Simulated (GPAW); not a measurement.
# PbS (honeycomb monolayer): G0W0 on several meshes in GPAW

Aim: the GW shift of PbS (honeycomb monolayer) against the k mesh.

Method: PBE and many-body steps on it, plane waves, in GPAW 26.7.0.

### Step 1. Set-up

The cell holds 2 atoms: 1 Pb and 1 S. Its edges and angles: a = 3.956 Å, b = 3.956 Å, c = 11.400 Å, α = 90.0°, β = 90.0°, γ = 120.0°. Vacuum lies along c.

Structure file:

```xyz
2
Lattice="3.9559 0.0000 0.0000 -1.9780 3.4259 0.0000 0.0000 0.0000 11.4000" Properties=species:S:1:pos:R:3
Pb    0.0000    2.2839    4.9805
S     1.9780    1.1420    6.4191
```

The structure was relaxed with PBE. The runs that relaxed it are not among those shown. Spin-orbit coupling is left out unless a step names it.

### Step 2. Empty states on the mesh, 6×6×1 mesh, 261 bands

This step: GPAW 26.7.0; DFT, PBE, plane waves, PAW.

The sums over transitions need many empty states on a uniform mesh; this step solves for them.

run.py

```python
import json
import numpy as np
from gpaw.mpi import world
from gpaw import GPAW

calc = GPAW('gs.gpw').fixed_density(kpts={'size': (6, 6, 1), 'gamma': True},
    parallel={'domain': 1, 'band': 1},
    txt='nscf.txt')
calc.diagonalize_full_hamiltonian(nbands=261)
calc.write('full.gpw', mode='all')
res = {}
kpts = calc.get_ibz_k_points()
res['kpts'] = kpts
res['eigenvalues'] = [calc.get_eigenvalues(kpt=k) for k in range(len(kpts))]
res['n_electrons'] = calc.get_number_of_electrons()

if world.rank == 0:
    with open('result.json', 'w') as f:
        json.dump(res, f, default=lambda x: x.tolist())
```

Launch:

```sh
> mpirun -n 4 gpaw python run.py
```

Numbers of over 12 decimals in the logs are rounded to 6 here.

The log of the run:

```text
Diagonalizing LCAO Hamiltonian
Converting LCAO to pw mode
convergence criteria:
- Maximum integral of absolute [eigenst]ate change: 4e-08 eV^2 / valence electron
maximum number of iterations: 100

SCF iterations
|iter     |     time |      energy | eigst |  dens |
|iter:   1|  |             | +1.41 |       |
|iter:   2|  |             | +0.30 |       |
|iter:   3|  |             | -0.44 |       |
[...]
|iter:  13|  |             | -6.36 |       |
|iter:  14|  |             | -7.03 |       |
|iter:  15|  |             | -7.54c|       |
SCF steps: 15
  __  _  _
 | _ |_)|_||  |
 |__||  | ||/\| - 26.7.0

Input parameters:
  mode=PW(ecut=450.000000),
  convergence={'density': 1e-06, 'bands': -3},
  gpts=array([20, 20, 56]),
  kpts=MonkhorstPack(size=(6, 6, 1), gamma=True),
  maxiter=100,
  nbands=17,
  occupations=Occupations(name='fermi-dirac', width=0.001, fixmagmom=False),
  parallel={'domain': 1, 'band': 1},
  xc=XC(name='PBE')
Matrix size: 3303x3303
# Writing to full.gpw (mode='all')
  [... matrices ...]

timing:  # [seconds]
  Total: 71.150  # ━━━━━━━━━━━━━━━━━━━━━━━━━━━━━━━━━━━━━━━━━━━━━━━━━━━━━━━━━━
```

Wall time 76 s (4 MPI ranks of Arm Neoverse V1, shared host); peak memory 4.1 GiB.

Numbers from this step:

- gap: 2.114 eV
- k of the valence top: 0.1667, 0, 0
- k of the conduction bottom: 0, 0, 0
- least direct gap: 2.225 eV
- k points computed: 7
- lowest point of the top converged band, above the valence top: 79.1140 eV

On this mesh the gap is 2.114 eV.

### Step 3. 6×6×1

Now the one-shot GW correction: screening in the RPA, then the self-energy of the levels asked for.

This step: G0W0 on PBE, plane waves, PAW.

run.py

```python
import json
import numpy as np
from gpaw.mpi import world
from gpaw.response.g0w0 import G0W0

gw = G0W0('full.gpw',
    filename='gw',
    kpts=[0, 1],
    bands=(8, 12),
    ecut=24,
    nbands=41,
    truncation='2D',
    integrate_gamma='sphere',
    q0_correction=True,
    frequencies={'type': 'nonlinear', 'domega0': 0.15, 'omega2': 15.0},
    eta=0.1,
    nblocksmax=True)
gw.calculate()
res = {mode: {k: v for k, v in r.items() if k != 'sigma_eskwn'}
       for mode, r in gw.all_results.items()}

if world.rank == 0:
    with open('result.json', 'w') as f:
        json.dump(res, f, default=lambda x: x.tolist())
```

Launch:

```sh
> mpirun -n 4 gpaw python run.py
```

The log of the run:

```text
Using integrator: PointIntegrator
NonLinearFrequencyDescriptor(from 0.000 to 38.242 eV, 125 points)
Nonperiodic BCs:  [False False  True]
Using integrator: PointIntegrator
NonLinearFrequencyDescriptor(from 0.000 to 38.242 eV, 125 points)
Nonperiodic BCs:  [False False  True]
Applying analytical 2D correction to W:
    Evaluating Gamma point contribution to W on a 19x19x1 grid
  ___  _ _ _
 |   || | | |
 | | || | | |
 |__ ||_____|
 |___|

BZ k-points: Symmetries present (total): 6

  [... matrices ...]
36 k-points: 6 x 6 x 1 Monkhorst-Pack grid + [1/12,1/12,0.000000]
7 k-points in the irreducible part of the Brillouin zone
       k-points in crystal coordinates                weights
   0:     0.00000000    0.00000000    0.00000000          1/36
   1:     0.16666667    0.00000000    0.00000000          6/36
   2:     0.33333333   -0.16666667    0.00000000          6/36
   3:     0.33333333    0.00000000    0.00000000          6/36
   4:     0.33333333    0.33333333    0.00000000          2/36
   5:     0.50000000    0.33333333    0.00000000         12/36
   6:     0.50000000    0.50000000    0.00000000          3/36

Distributing spins, k-points and bands (1 x 2 x 4) over 1 process
Number of blocks: 4

Quasi particle states:
k-points (IBZ indices): [0, 1]
Band range: (8, 12)
  [... matrices ...]
Computational parameters:
Plane wave cut-off: 24 eV
Number of bands: 41
Coulomb cutoff: 2D
Broadening: 0.1 eV

fxc modes: GW
Kernel: RPA
Using full-frequency real axis integration
Summing all q:

Calculating screened Coulomb potential
2D Coulomb truncation
NonLinearFrequencyDescriptor(from 0.000 to 38.242 eV, 125 points)
Removing empty qpoint cache files...

Calculating chi0 body with:
    Ground state adapter containing:
    Number of spins: 1
    Number of kpoints: 36
    Number of irreducible kpoints: 7
    Number of completely occupied states: 10
    Number of partially occupied states: 10
    Occupied states memory: 3.41796875 M / cpu

    Linear response parametrization:
    q_c: [1.3877787807814457e-17, 1.3877787807814457e-17, 0.0]
    Number of frequency points: 125
    Planewave cutoff: 24.0
    Number of bands: 41
    Number of planewaves: 51
    Broadening (eta): 0.1
    comm.size: 4
    kncomm.size: 1
    blockcomm.size: 4

    Memory estimate of potentially large arrays:
        chi0_wGG: 1.240253 M / cpu
Integrating chi0 body.

Symmetries of q_c:
    Direct symmetries (Uq -> q): 6
    Indirect symmetries (TUq -> q): 6
In total 12 allowed symmetries.

  [... matrices ...]
7 groups of equivalent kpoints. 80.555556% reduction.

Integral kind: spectral function
Integrating chi0 head and wings.

Symmetries of q_c:
    Direct symmetries (Uq -> q): 6
    Indirect symmetries (TUq -> q): 6
In total 12 allowed symmetries.

  [... matrices ...]
7 groups of equivalent kpoints. 80.555556% reduction.

Integral kind: spectral function wings

Calculating chi0 body with:
    Ground state adapter containing:
    Number of spins: 1
    Number of kpoints: 36
    Number of irreducible kpoints: 7
    Number of completely occupied states: 10
    Number of partially occupied states: 10
[... the further q-points ...]

Results:
f:      Occupation numbers
eps:     KS-eigenvalues [eV]
vxc:     KS vxc [eV]
exx:     Exact exchange [eV]
sigma:   Self-energies [eV]
dsigma:  Self-energy derivatives
Z:       Renormalization factors
qp:      QP-energies [eV]

k-point 0 (0): (0.000, 0.000, 0.000)                GW
band       f     eps     vxc     exx   sigma  dsigma       Z      qp
                                                                   GW
   8   1.000  -2.467 -15.410 -17.904   2.297  -0.355   0.738  -2.613
   9   1.000  -2.182 -13.287 -15.796   1.986  -0.361   0.735  -2.566
  10   0.000   0.043 -10.390  -7.068  -1.958  -0.252   0.799   1.132
  11   0.000   3.114  -3.017  -1.388  -1.348  -0.158   0.864   3.355

k-point 1 (1): (0.167, 0.000, 0.000)                GW
band       f     eps     vxc     exx   sigma  dsigma       Z      qp
                                                                   GW
   8   1.000  -2.729 -15.110 -17.705   2.334  -0.366   0.732  -2.920
   9   1.000  -2.071 -13.465 -15.847   1.920  -0.352   0.740  -2.413
  10   0.000   0.704 -11.258  -7.806  -1.877  -0.276   0.784   1.938
  11   0.000   2.204 -11.308  -7.287  -2.286  -0.310   0.764   3.528
```

Run time: 15 s. Hardware: 4 MPI ranks; peak memory 1.5 GiB; 60 s of CPU time.

Numbers from this step:

```
G0W0 gap on the points computed              : 3.545 eV
least direct G0W0 gap on the computed points : 3.698 eV
Z at the valence top                         : 0.7395
Z at the conduction bottom                   : 0.7987
starting gap on the mesh                     : 2.114 eV
k of the valence top                         : 0.1667, 0, 0
k of the conduction bottom                   : 0, 0, 0
```

The gap on the mesh goes from 2.11 eV to 3.54 eV, a correction of +1.43 eV.

### Step 4. Empty states on the mesh, 9×9×1 mesh, 51 bands

This step: DFT, PBE, plane waves, PAW.

run.py

```python
import json
import numpy as np
from gpaw.mpi import world
from gpaw import GPAW

calc = GPAW('gs.gpw').fixed_density(kpts={'size': (9, 9, 1), 'gamma': True},
    nbands=59,
    convergence={'bands': 51},
    txt='nscf.txt')
calc.write('full.gpw', mode='all')
res = {}
kpts = calc.get_ibz_k_points()
res['kpts'] = kpts
res['eigenvalues'] = [calc.get_eigenvalues(kpt=k) for k in range(len(kpts))]
res['n_electrons'] = calc.get_number_of_electrons()

if world.rank == 0:
    with open('result.json', 'w') as f:
        json.dump(res, f, default=lambda x: x.tolist())
```

Launch:

```sh
> mpirun -n 4 gpaw python run.py
```

The log of the run:

```text
Diagonalizing LCAO Hamiltonian
Converting LCAO to pw mode
convergence criteria:
- Maximum integral of absolute [eigenst]ate change: 4e-08 eV^2 / valence electron
maximum number of iterations: 100

SCF iterations
|iter     |     time |      energy | eigst |  dens |
|iter:   1|  |             | +3.74 |       |
|iter:   2|  |             | +2.35 |       |
|iter:   3|  |             | +1.37 |       |
[...]
|iter:  11|  |             | -6.28 |       |
|iter:  12|  |             | -7.02 |       |
|iter:  13|  |             | -7.42c|       |
SCF steps: 13
  __  _  _
 | _ |_)|_||  |
 |__||  | ||/\| - 26.7.0

Input parameters:
  mode=PW(ecut=450.000000),
  convergence={'bands': 51},
  gpts=array([20, 20, 56]),
  kpts=MonkhorstPack(size=(9, 9, 1), gamma=True),
  maxiter=100,
  nbands=59,
  occupations=Occupations(name='fermi-dirac', width=0.001, fixmagmom=False),
  parallel={},
  xc=XC(name='PBE')
# Writing to full.gpw (mode='all')
  [... matrices ...]

timing:  # [seconds]
  Total: 0.042  # ━━━━━━━━━━━━━━━━━━━━━━━━━━━━━━━━━━━━━━━━━━━━━━━━━━━━━━━━━━━
```

It took 13 s on 4 MPI ranks; peak memory 0.79 GiB; 51 s of CPU time.

Numbers from this step:

- gap: 2.103 eV
- k of the valence top: 0.2222, -0.1111, 0
- k of the conduction bottom: 0, 0, 0
- least direct gap: 2.225 eV
- k points computed: 12
- lowest point of the top converged band, above the valence top: 23.39 eV

On this mesh the gap is 2.103 eV.

### Step 5. 9×9×1

This step: G0W0 on PBE, plane waves, PAW.

run.py

```python
import json
import numpy as np
from gpaw.mpi import world
from gpaw.response.g0w0 import G0W0

gw = G0W0('full.gpw',
    filename='gw',
    kpts=[0, 2],
    bands=(8, 12),
    ecut=24,
    nbands=41,
    truncation='2D',
    integrate_gamma='sphere',
    q0_correction=True,
    frequencies={'type': 'nonlinear', 'domega0': 0.15, 'omega2': 15.0},
    eta=0.1,
    nblocksmax=True)
gw.calculate()
res = {mode: {k: v for k, v in r.items() if k != 'sigma_eskwn'}
       for mode, r in gw.all_results.items()}

if world.rank == 0:
    with open('result.json', 'w') as f:
        json.dump(res, f, default=lambda x: x.tolist())
```

Launch:

```sh
> mpirun -n 4 gpaw python run.py
```

The log of the run:

```text
Using integrator: PointIntegrator
NonLinearFrequencyDescriptor(from 0.000 to 38.242 eV, 125 points)
Nonperiodic BCs:  [False False  True]
Using integrator: PointIntegrator
NonLinearFrequencyDescriptor(from 0.000 to 38.242 eV, 125 points)
Nonperiodic BCs:  [False False  True]
Applying analytical 2D correction to W:
    Evaluating Gamma point contribution to W on a 13x13x1 grid
  ___  _ _ _
 |   || | | |
 | | || | | |
 |__ ||_____|
 |___|

BZ k-points: Symmetries present (total): 6

  [... matrices ...]
81 k-points: 9 x 9 x 1 Monkhorst-Pack grid
12 k-points in the irreducible part of the Brillouin zone
       k-points in crystal coordinates                weights
   0:     0.00000000    0.00000000    0.00000000          1/81
   1:     0.11111111    0.00000000    0.00000000          6/81
   2:     0.22222222   -0.11111111    0.00000000          6/81
[...]
9:     0.44444444    0.00000000    0.00000000          6/81
          ...
  11:     0.44444444    0.44444444    0.00000000          6/81

Distributing spins, k-points and bands (1 x 2 x 4) over 1 process
Number of blocks: 4

Quasi particle states:
k-points (IBZ indices): [0, 2]
Band range: (8, 12)
  [... matrices ...]
Computational parameters:
Plane wave cut-off: 24 eV
Number of bands: 41
Coulomb cutoff: 2D
Broadening: 0.1 eV

fxc modes: GW
Kernel: RPA
Using full-frequency real axis integration
Summing all q:

Calculating screened Coulomb potential
2D Coulomb truncation
NonLinearFrequencyDescriptor(from 0.000 to 38.242 eV, 125 points)
Removing empty qpoint cache files...

Calculating chi0 body with:
    Ground state adapter containing:
    Number of spins: 1
    Number of kpoints: 81
    Number of irreducible kpoints: 12
    Number of completely occupied states: 10
[...]
q_c: [0.0, 0.0, 0.0]
    Number of frequency points: 125
    Planewave cutoff: 24.0
    Number of bands: 41
    Number of planewaves: 51
    Broadening (eta): 0.1
    comm.size: 4
    kncomm.size: 1
    blockcomm.size: 4

    Memory estimate of potentially large arrays:
        chi0_wGG: 1.240253 M / cpu
Integrating chi0 body.

Symmetries of q_c:
    Direct symmetries (Uq -> q): 6
    Indirect symmetries (TUq -> q): 6
In total 12 allowed symmetries.

  [... matrices ...]
12 groups of equivalent kpoints. 85.185185% reduction.

Integral kind: spectral function
Integrating chi0 head and wings.

Symmetries of q_c:
    Direct symmetries (Uq -> q): 6
    Indirect symmetries (TUq -> q): 6
In total 12 allowed symmetries.

  [... matrices ...]
12 groups of equivalent kpoints. 85.185185% reduction.

Integral kind: spectral function wings

Calculating chi0 body with:
    Ground state adapter containing:
    Number of spins: 1
    Number of kpoints: 81
    Number of irreducible kpoints: 12
    Number of completely occupied states: 10
    Number of partially occupied states: 10
    Occupied states memory: 3.41796875 M / cpu

[... the further q-points ...]

Results:
f:      Occupation numbers
eps:     KS-eigenvalues [eV]
vxc:     KS vxc [eV]
exx:     Exact exchange [eV]
sigma:   Self-energies [eV]
dsigma:  Self-energy derivatives
Z:       Renormalization factors
qp:      QP-energies [eV]

k-point 0 (0): (0.000, 0.000, 0.000)                GW
band       f     eps     vxc     exx   sigma  dsigma       Z      qp
                                                                   GW
   8   1.000  -2.467 -15.410 -17.877   2.296  -0.359   0.736  -2.594
   9   1.000  -2.182 -13.287 -15.796   2.013  -0.368   0.731  -2.544
  10   0.000   0.043 -10.390  -7.100  -1.943  -0.253   0.798   1.118
[...]
k-point 1 (2): (0.222, -0.111, 0.000)                GW
band       f     eps     vxc     exx   sigma  dsigma       Z      qp
                                                                   GW
[...]
10   0.000   0.856 -11.446  -7.978  -1.862  -0.285   0.778   2.107
  11   0.000   2.157 -11.500  -7.425  -2.335  -0.300   0.769   3.494
```

It took 35 s on 4 MPI ranks; peak memory 1.7 GiB; 2.4 min of CPU time.

Numbers from this step:

- G0W0 gap on the points computed: 3.492 eV
- least direct G0W0 gap on the computed points: 3.662 eV
- Z at the valence top: 0.7405
- Z at the conduction bottom: 0.7982
- starting gap on the mesh: 2.103 eV
- k of the valence top: 0.2222, -0.1111, 0
- k of the conduction bottom: 0, 0, 0

Against G0W0 in GPAW (6×6×1 mesh, 41 bands, screening to 24 eV, full frequency, Hilbert transform), the gap moves by −0.053 eV.

### Step 6. The runs together

Times are wall times on 4 MPI ranks of Arm Neoverse V1, shared host, good to a factor of about two.

| run | mesh | bands | screening cutoff (eV) | DFT gap (eV) | gap on the mesh (eV) | direct (eV) | time |
| --- | --- | --- | --- | --- | --- | --- | --- |
| 6×6×1 | 6×6×1 | 41 | 24 | 2.114 | 3.545 | 3.698 | 15 s |
| 9×9×1 | 9×9×1 | 41 | 24 | 2.103 | 3.492 | 3.662 | 35 s |

### Step 7. Summary of results

```
6×6×1        : 3.545 eV
9×9×1        : 3.492 eV
known limits : not at the basis limit; no spin-orbit coupling
```

In words: 9×9×1: −0.053 eV against 6×6×1, −0.010 eV of it in the start. Bands and cutoff are finite, so the gap is not at the basis limit. The miss can reach some tenths of an eV and take either sign; the mesh is an error of its own. These stock PAW sets were not made for GW. In the G0W0 runs levels were corrected at 2 k points alone, so a gap called «on the mesh» is the least over those, and an edge elsewhere would be missed. Mesh or cutoff lie under what a gap needs, so these runs test behaviour and cost; their gaps are not to be quoted. Where an edge is built on 6p states of lead, bismuth or thallium, scalar-relativistic gaps usually stand too wide, by a few tenths to over one eV. The many-body steps are scalar-relativistic: spin-orbit coupling is not in them.

[Paths, hosts, dates, memory and timing lines, banners, echoed tables and standing remarks are left out of the program output.]

[Logs are printed without paths, hosts, clocks, repeated set-up lines and the standing remarks that a program may print on its own settings, such as how far it seeks lower states.]

[Runs of the session that timed out or met a known fault of the program may be left out.]

[Hosts, paths, dates, database ids (printed as entryN), source tags and the programs' standing remarks are cut or masked in the printed files.]
